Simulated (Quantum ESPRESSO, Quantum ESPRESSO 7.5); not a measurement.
**1T-BiTeBr, 1 layer, stepped through biaxial strain**

Wanted: a table for 1T-BiTeBr, 1 layer against biaxial strain, and what can be fitted to it.

Method: plane-wave DFT, PBE, GBRV ultrasoft pseudopotentials, in Quantum ESPRESSO 7.5.

### 1. Starting point

The cell holds 3 atoms: 1 Br, 1 Bi and 1 Te. Cell: a = 4.296 Å, b = 4.296 Å, c = 18.111 Å, α = 90.0°, β = 90.0°, γ = 120.0°. It derives from BiTeBr. Vacuum lies along c.

Set-up: Cell and atoms are first relaxed; each strained cell is then held and the atoms relax in it. A periodic run with 15 Å of vacuum in the starting cell and a dipole correction gives the vacuum levels, and bands follow along a path. The bands are repeated with spin-orbit coupling and fully relativistic files.

Members -2, -1, 0, 1 and 2 took the same steps and show in the table alone.

This sheet is a model structure: its symmetry is held, and its stability is not tested here.

### 2. Variable-cell relaxation of the reference

What the set-up leaves free in this member is relaxed.

File ref.relax.in:

```
&control
  prefix = 'ref.relax'
  outdir = './out'
  pseudo_dir = './pseudo'
  nstep = 80
  forc_conv_thr = 0.0004
  calculation = 'vc-relax'
  etot_conv_thr = 1e-06
/
&system
  ibrav = 0
  nat = 3
  ntyp = 3
  ecutwfc = 50
  ecutrho = 250
  occupations = 'smearing'
  smearing = 'fd'
  degauss = 0.004
/
&electrons
  conv_thr = 1e-09
  mixing_beta = 0.4
  electron_maxstep = 120
  mixing_mode = 'plain'
/
&ions
/
&cell
  cell_dofree = '2Dxy'
  press_conv_thr = 0.3
/
ATOMIC_SPECIES
  Br  79.9040  br_pbe_v1.4.uspp.F.UPF
  Bi  208.9804  bi_pbe_v1.uspp.F.UPF
  Te  127.6000  te_pbe_v1.uspp.F.UPF
CELL_PARAMETERS angstrom
  4.29650000000000 0.00000000000000 0.00000000000000
  -2.14825000000000 3.72087814735984 0.00000000000000
  0.00000000000000 0.00000000000000 18.11082310012416
ATOMIC_POSITIONS crystal
  Br  0.666666666700 0.333333333300 0.414117014922
  Bi  0.000000000000 0.000000000000 0.494959599162
  Te  0.333333333300 0.666666666700 0.585882985078
K_POINTS automatic
  12 12 1 0 0 0
```

Started as:

```console
> OMP_NUM_THREADS=1 mpirun -n 4 pw.x -nk 4 -in ref.relax.in > ref.relax.out
```

Log:

```text
Program PWSCF v.7.5 starts
[citation notice left out]

     Parallel version (MPI & OpenMP), running on       4 processor cores
     Number of MPI processes:                 4
     Threads/MPI process:                     1

     MPI processes distributed on     1 nodes
[...]
Current dimensions of program PWSCF are:
     Max number of different atomic species (ntypx) = 10
     Max number of k-points (npk) =  40000
     Max angular momentum in pseudopotentials (lmaxx) =  4
     Message from routine setup:
     using ibrav=0 with symmetry is DISCOURAGED, use correct ibrav instead

     K-points division:     npool     =       4
     Subspace diagonalization in iterative solution of the eigenvalue problem:
     a serial algorithm will be used

     G-vector sticks info
     --------------------
     sticks:   dense  smooth     PW     G-vecs:    dense   smooth      PW
     Sum        1147     913    253               130463    93443   14339

     Using Slab Decomposition

     bravais-lattice index     =            0
     lattice parameter (alat)  =       8.1192  a.u.
     unit-cell volume          =    1953.8673 (a.u.)^3
     number of atoms/cell      =            3
     number of atomic types    =            3
     number of electrons       =        28.00
     number of Kohn-Sham states=           18
     kinetic-energy cutoff     =      50.0000  Ry
     charge density cutoff     =     250.0000  Ry
     scf convergence threshold =      1.0E-09
     mixing beta               =       0.4000
     number of iterations used =            8  plain     mixing
     energy convergence thresh.=      1.0E-06
     force convergence thresh. =      4.0E-04
     press convergence thresh. =      3.0E-01
     Exchange-correlation= SLA  PW   PBE  PBE
                           (   1   4   3   4   0   0   0)
     nstep                     =           80

     celldm(1)=   8.119208  celldm(2)=   0.000000  celldm(3)=   0.000000
     celldm(4)=   0.000000  celldm(5)=   0.000000  celldm(6)=   0.000000

     crystal axes: (cart. coord. in units of alat)
               a(1) = (   1.000000   0.000000   0.000000 )
               a(2) = (  -0.500000   0.866025   0.000000 )
               a(3) = (   0.000000   0.000000   4.215250 )

     reciprocal axes: (cart. coord. in units 2 pi/alat)
               b(1) = (  1.000000  0.577350 -0.000000 )
               b(2) = (  0.000000  1.154701  0.000000 )
               b(3) = (  0.000000 -0.000000  0.237234 )

     PseudoPot. # 1 for Br read from file:
     ./pseudo/br_pbe_v1.4.uspp.F.UPF
     Pseudo is Ultrasoft + core correction, Zval =  7.0
     Generated by new atomic code, or converted to UPF format
     Using radial grid of  879 points,  6 beta functions with:
                l(1) =   0
                l(2) =   0
                l(3) =   1
                l(4) =   1
                l(5) =   2
                l(6) =   2
     Q(r) pseudized with  8 coefficients,  rinner =    1.100   1.100   1.100
                                                       1.100   1.100

     PseudoPot. # 2 for Bi read from file:
     ./pseudo/bi_pbe_v1.uspp.F.UPF
     Pseudo is Ultrasoft + core correction, Zval = 15.0
     Generated by new atomic code, or converted to UPF format
     Using radial grid of  899 points,  6 beta functions with:
                l(1) =   0
                l(2) =   0
                l(3) =   1
                l(4) =   1
                l(5) =   2
                l(6) =   2
     Q(r) pseudized with  6 coefficients,  rinner =    1.000   1.000   1.000
                                                       1.000   1.000

     PseudoPot. # 3 for Te read from file:
     ./pseudo/te_pbe_v1.uspp.F.UPF
     Pseudo is Ultrasoft + core correction, Zval =  6.0
     Generated by new atomic code, or converted to UPF format
     Using radial grid of  891 points,  5 beta functions with:
                l(1) =   0
                l(2) =   0
                l(3) =   1
                l(4) =   1
                l(5) =   2
     Q(r) pseudized with  6 coefficients,  rinner =    1.800   1.800   1.800
                                                       1.800   1.800

     atomic species   valence    mass     pseudopotential
     Br                7.00    79.90400     Br( 1.00)
     Bi               15.00   208.98040     Bi( 1.00)
     Te                6.00   127.60000     Te( 1.00)

      6 Sym. Ops. (no inversion) found

   Cartesian axes

     site n.     atom                  positions (alat units)
         1        Br     tau(   1) = (   0.5000000   0.2886751   1.7456069  )
         2        Bi     tau(   2) = (   0.0000000   0.0000000   2.0863786  )
         3        Te     tau(   3) = (  -0.0000000   0.5773503   2.4696435  )

     number of k points=    19  Fermi-Dirac smearing, width (Ry)=  0.0040
                       cart. coord. in units 2pi/alat
        k(    1) = (   0.0000000   0.0000000   0.0000000), wk =   0.0138889
        k(    2) = (   0.0000000   0.0962250   0.0000000), wk =   0.0833333
        k(    3) = (   0.0000000   0.1924501   0.0000000), wk =   0.0833333
        k(    4) = (   0.0000000   0.2886751   0.0000000), wk =   0.0833333
        k(    5) = (   0.0000000   0.3849002   0.0000000), wk =   0.0833333
        k(    6) = (   0.0000000   0.4811252   0.0000000), wk =   0.0833333
        k(    7) = (   0.0000000  -0.5773503   0.0000000), wk =   0.0416667
        k(    8) = (   0.0833333   0.1443376   0.0000000), wk =   0.0833333
        k(    9) = (   0.0833333   0.2405626   0.0000000), wk =   0.1666667
        k(   10) = (   0.0833333   0.3367877   0.0000000), wk =   0.1666667
[...]
k(   19) = (   0.3333333   0.5773503   0.0000000), wk =   0.0277778

     Dense  grid:   130463 G-vectors     FFT dimensions: (  45,  45, 180)

     Smooth grid:    93443 G-vectors     FFT dimensions: (  40,  40, 160)

     Estimated max dynamical RAM per process >     223.30 MB

     Estimated total dynamical RAM >     797.63 MB

     Check: negative core charge=   -0.000001

     Initial potential from superposition of free atoms

     starting charge      26.9997, renormalised to      28.0000

     negative rho (up, down):  4.580E-02 0.000E+00
     Starting wfcs are   17 randomized atomic wfcs +    1 random wfcs

     total cpu time spent up to now is        1.9 secs

     per-process dynamical memory:   109.4 Mb

     Self-consistent Calculation

     iteration #  1     ecut=    50.00 Ry     beta= 0.40
     Davidson diagonalization with overlap
     ethr =  1.00E-02,  avg # of iterations =  5.9

[...]
-0.00000000   0.00008913   0.00000000           -0.00       13.11        0.00
  -0.00000000  -0.00000000   0.00010803           -0.00       -0.00       15.89

     Energy error            =      7.1E-03 Ry
     Gradient error          =      4.3E-02 Ry/Bohr
     Cell gradient error     =      1.3E+01 kbar

     number of scf cycles    =   3
     number of bfgs steps    =   2

     enthalpy           old  =    -258.7104907693 Ry
     enthalpy           new  =    -258.7175932848 Ry

     CASE: enthalpy          _new < enthalpy          _old

     new trust radius        =       0.1086130177 bohr
     new conv_thr            =       0.0000000010 Ry

     new unit-cell volume =   2007.94012 a.u.^3 (   297.54603 Ang^3 )
     density =      2.32431 g/cm^3

CELL_PARAMETERS (angstrom)
   4.355546638  -0.000000000   0.000000000
  -2.177773319   3.772014036   0.000000000
   0.000000000   0.000000000  18.110823100

ATOMIC_POSITIONS (crystal)
Br               0.6666666667        0.3333333333        0.4069044099
Bi               0.0000000000        0.0000000000        0.4974746172
Te               0.3333333333        0.6666666667        0.5905805720

[...]
NEW-OLD atomic charge density approx. for the potential
     New effective cutoffs (rho, wfc):  249.28   49.95

     Check: negative core charge=   -0.000001

     negative rho (up, down):  3.959E-02 0.000E+00

     total cpu time spent up to now is       70.4 secs

     per-process dynamical memory:   118.4 Mb

[...]
!    total energy              =    -258.72494890 Ry
[...]
Total force =     0.033114     Total SCF correction =     0.000017
[...]
number of bfgs steps    =   3
[...]
new trust radius        =       0.1629195265 bohr
[...]
!    total energy              =    -258.72960849 Ry
[...]
Total force =     0.006905     Total SCF correction =     0.000030
[...]
number of bfgs steps    =   4
[...]
new trust radius        =       0.0313137552 bohr
[...]
!    total energy              =    -258.72975464 Ry
[...]
Total force =     0.002545     Total SCF correction =     0.000005
[...]
number of bfgs steps    =   5
[...]
new trust radius        =       0.0082905504 bohr
[...]
!    total energy              =    -258.72978121 Ry
[...]
Total force =     0.001638     Total SCF correction =     0.000020
[...]
number of bfgs steps    =   6
[...]
new trust radius        =       0.0091196055 bohr
[...]
!    total energy              =    -258.72982218 Ry
[...]
Total force =     0.000891     Total SCF correction =     0.000010
[...]
number of bfgs steps    =   7
[...]
new trust radius        =       0.0136794082 bohr
[...]
!    total energy              =    -258.72989591 Ry
[...]
Total force =     0.000578     Total SCF correction =     0.000004
[...]
number of bfgs steps    =   8
[...]
new trust radius        =       0.0205191123 bohr
[...]
!    total energy              =    -258.72999683 Ry
[...]
Total force =     0.001325     Total SCF correction =     0.000005
[...]
number of bfgs steps    =   9
[...]
new trust radius        =       0.0307786684 bohr
[...]
Self-consistent Calculation

     iteration #  1     ecut=    50.00 Ry     beta= 0.40
     Davidson diagonalization with overlap
     ethr =  1.00E-06,  avg # of iterations =  4.0

     Threshold (ethr) on eigenvalues was too large:
     Diagonalizing with lowered threshold

     Davidson diagonalization with overlap
     ethr =  2.76E-08,  avg # of iterations =  3.7

     negative rho (up, down):  4.444E-02 0.000E+00

     total cpu time spent up to now is      230.5 secs

     total energy              =    -258.73009706 Ry
     estimated scf accuracy    <       0.00000841 Ry

[...]
iteration #  9     ecut=    50.00 Ry     beta= 0.40
[...]
negative rho (up, down):  4.444E-02 0.000E+00

[...]
End of self-consistent calculation

          k = 0.0000 0.0000 0.0000 ( 11603 PWs)   bands (ev):

   -24.6084 -24.6084 -24.6039 -24.5977 -24.5977 -16.2072 -13.7182 -10.1963
    -3.8490  -3.7376  -3.7376  -2.6159  -2.5087  -2.5087  -0.6925   0.3089
     0.3089   3.0558

          k = 0.0000 0.0948 0.0000 ( 11651 PWs)   bands (ev):

   -24.6087 -24.6075 -24.6033 -24.5984 -24.5978 -16.1859 -13.6751 -10.2420
    -4.0508  -3.8051  -3.7894  -2.9375  -2.5570  -2.3697  -0.3568   0.2933
     0.4176   3.1536

          k = 0.0000 0.1895 0.0000 ( 11634 PWs)   bands (ev):

   -24.6097 -24.6048 -24.6017 -24.6001 -24.5982 -16.1267 -13.5478 -10.3828
    -4.5194  -3.9925  -3.9800  -3.2432  -2.6698  -2.3098  -0.1241   0.6724
     0.7130   3.3705

          k = 0.0000 0.2843 0.0000 ( 11644 PWs)   bands (ev):

   -24.6116 -24.6026 -24.6012 -24.5991 -24.5986 -16.0436 -13.3435 -10.6214
    -5.0440  -4.2828  -4.1986  -3.2994  -2.7956  -2.4902  -0.0055   0.9377
     1.2383   3.5518

          k = 0.0000 0.3791 0.0000 ( 11688 PWs)   bands (ev):

   -24.6139 -24.6044 -24.5994 -24.5973 -24.5966 -15.9577 -13.0813 -10.9369
    -5.4777  -4.4855  -4.3971  -3.2898  -2.9025  -2.7735   0.1490   1.1241
     1.4238   3.4741

          k = 0.0000 0.4738 0.0000 ( 11670 PWs)   bands (ev):

   -24.6157 -24.6056 -24.5997 -24.5947 -24.5946 -15.8930 -12.8129 -11.2564
    -5.7514  -4.5781  -4.5317  -3.3255  -2.9731  -2.9578   0.2440   1.2190
     1.4247   3.3094

[...]
the Fermi energy is    -1.4106 ev

!    total energy              =    -258.73009882 Ry
     estimated scf accuracy    <          1.6E-12 Ry
     smearing contrib. (-TS)   =      -0.00000000 Ry
     internal energy E=F+TS    =    -258.73009881 Ry

     The total energy is F=E-TS. E is the sum of the following terms:
     one-electron contribution =    -593.41249714 Ry
     hartree contribution      =     302.57316230 Ry
     xc contribution           =    -105.10497767 Ry
     ewald contribution        =     137.21421370 Ry

     convergence has been achieved in   9 iterations

     negative rho (up, down):  4.444E-02 0.000E+00

     Forces acting on atoms (cartesian axes, Ry/au):

     atom    1 type  1   force =     0.00000000    0.00000000    0.00153483
     atom    2 type  2   force =    -0.00000000   -0.00000000   -0.00081010
     atom    3 type  3   force =     0.00000000    0.00000000   -0.00072473

     Total force =     0.001881     Total SCF correction =     0.000001

     Computing stress (Cartesian axis) and pressure

     negative rho (up, down):  4.444E-02 0.000E+00
          total   stress  (Ry/bohr**3)                   (kbar)     P=       -0.99
  -0.00000819  -0.00000000   0.00000000           -1.20       -0.00        0.00
   0.00000000  -0.00000819   0.00000000            0.00       -1.20        0.00
  -0.00000000  -0.00000000  -0.00000388           -0.00       -0.00       -0.57

     Energy error            =      1.0E-04 Ry
     Gradient error          =      1.5E-03 Ry/Bohr
     Cell gradient error     =      1.2E+00 kbar

     number of scf cycles    =  11
     number of bfgs steps    =  10

     enthalpy           old  =    -258.7299968291 Ry
     enthalpy           new  =    -258.7300988165 Ry

     CASE: enthalpy          _new < enthalpy          _old

     new trust radius        =       0.0354590445 bohr
     new conv_thr            =            3.8E-11 Ry

     new unit-cell volume =   1998.74344 a.u.^3 (   296.18322 Ang^3 )
```

Run time: 6.1 min. Hardware: 4 MPI ranks of Arm Neoverse V2, shared host; peak memory 0.94 GiB; 24 min of CPU time.

Step by step:

```csv
step,energy less that of the first step (eV),largest force (eV/Å),volume (Å³)
1,0.0000,1.6925,289.53
2,-0.1112,1.3978,291.77
3,-0.2079,1.0956,294.14
4,-0.3079,0.6819,297.55
5,-0.3713,0.1399,302.39
6,-0.3733,0.0492,303.08
7,-0.3737,0.0298,303.02
8,-0.3742,0.0182,302.71
9,-0.3752,0.0120,301.96
10,-0.3766,0.0273,300.59
11,-0.3780,0.0395,298.54
12,-0.3788,0.0321,296.18
13,-0.3789,0.0163,295.85
14,-0.3789,0.0014,295.84
15,-0.3789,0.0009,295.90
16,-0.3789,0.0009,295.90
```

| cell as run | before | after | change |
| --- | --- | --- | --- |
| a (Å) | 4.296 | 4.343 | +1.1 % |
| b (Å) | 4.296 | 4.343 | +1.1 % |

The atoms that moved most (Å, along periodic axes as changes of fractional coordinates times the final cell, across vacuum about the mean position):

| atom | dx | dy | dz | length |
| --- | --- | --- | --- | --- |
| Br1 | 0.000 | 0.000 | -0.271 | 0.271 |
| Te3 | 0.000 | 0.000 | 0.187 | 0.187 |
| Bi2 | 0.000 | 0.000 | 0.084 | 0.084 |

Final coordinates:

```xyz
3
Lattice="4.3435 0.0000 0.0000 -2.1717 3.7616 0.0000 0.0000 0.0000 18.1108" Properties=species:S:1:pos:R:3
Br    2.1717    1.2539    7.2287
Bi    0.0000    0.0000    9.0482
Te    0.0000    2.5077   10.7981
```

 The last row is no step: it is a fresh SCF in the final cell with a new plane-wave basis, +0 meV from the row before.

Numbers from this step:

| Item | Value |
| --- | --- |
| free energy | -3520.2032 eV |
| Fermi energy | -1.343 eV |

(Part 1 of 10 ends here.)

[Logs are printed without paths, hosts, clocks, repeated set-up lines and the standing remarks that a program may print on its own settings, such as how far it seeks lower states.]

[Hosts, paths, dates, database ids (printed as entryN), source tags and the programs' standing remarks are cut or masked in the printed files.]

[Maps of the electrostatic potential energy from the unnamed code leave out the sawtooth potential of an applied field or a dipole correction, so their vacuum need not be flat; planar profiles and work functions include it.]
